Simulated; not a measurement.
## Sr2C (model cell, started as cuprite), mode at Γ of 91.9i cm⁻¹, pattern of space group no. 160: energy from the parent against largest atomic shift, fitted and tested on a withheld row

System: Sr2C (model cell, started as cuprite), mode at Γ of 91.9i cm⁻¹, pattern of space group no. 160, 2 C and 4 Sr in the cell. Cell as run: a = 5.991, b = 5.991, c = 5.991 Å, angles 90.0, 90.0, 90.0°, 6 atoms. From the study “Sr2C (model cell, started as cuprite): following an unstable mode”.

Method: DFT PBE, scalar-relativistic, plane waves, PAW. Settings shared by all rows: cutoff 420 eV, 6×6×6 k-mesh, Methfessel-Paxton occupations, smearing width 0.15 eV. Each path keeps the symmetry of its pattern, so a lower phase may lie along a pattern not tried. The starting cell was built on a prototype and not taken from a measurement, so the phase need not exist.

Results; the value marked ? is withheld:

| largest atomic shift (Å) | energy from the parent (meV/atom) |
| --- | --- |
| 0 | 0.00 |
| 0.04 | -0.46 |
| 0.08 | -1.82 |
| 0.14 | ? |
| 0.22 | -10.92 |
| 0.32 | -17.38 |
| 0.45 | -17.64 |
| 0.6 | -1.05 |

Q: Fit the rows given and predict the energy from the parent at largest atomic shift = 0.14 Å.

**Law.** Measured from the parent, where it is zero, the energy is expanded in even powers of the amplitude, as for a mode whose two signs are alike. In symbols, E = c2 u² + c4 u⁴ + c6 u⁶, with energy from the parent in meV/atom.

**Fit.** Least squares on 6 rows gives c2 = -279.286, c4 = 1183.09 and c6 = -1153.93.

| largest atomic shift (Å) | computed | fit | computed − fit |
| --- | --- | --- | --- |
| 0.04 | -0.46 | -0.444 | -0.016 |
| 0.08 | -1.82 | -1.739 | -0.081 |
| 0.22 | -10.92 | -10.877 | -0.043 |
| 0.32 | -17.38 | -17.432 | 0.052 |
| 0.45 | -17.64 | -17.623 | -0.017 |
| 0.6 | -1.05 | -1.052 | 0.002 |

The quadratic term is negative, so the parent is unstable along this mode; the fit's minimum lies at u = 0.389 Å, 19.2 meV/atom down.

**Prediction.** At largest atomic shift = 0.14 Å the law predicts -5.028 meV/atom. The computed value is -5.18 meV/atom, 0.152 below the prediction (3.0 % of it). The row lies between fitted rows, so this is an interpolation. The miss is 3.4 times the rms residual of the fit, 0.044.

Wall times in the study that this comes from, which may hold more runs than are used here (PBE, Sr2C, 6 atoms, cutoff 420 eV), all on 8 threads of Arm Neoverse V1, shared host:

| run | k-mesh | runs | wall time |
| --- | --- | --- | --- |
| SCF | 4×4×4 | 1 | 1.1 s |
| cell relaxation | 4×4×4 | 1 | 3 s |
| cell relaxation | 6×6×6 | 3 | 2.6 to 53 s each |
| DFPT phonons | 6×6×6 | 1 | 23 s |
| SCF | 6×6×6 | 18 | 1.1 to 6 s each |
| cell relaxation | 6×6×8 | 1 | 13 s |
| DFPT phonons | 6×6×8 | 1 | 42 s |

[Hosts, paths, dates, database ids (printed as entryN), source tags and the programs' standing remarks are cut or masked in the printed files.]
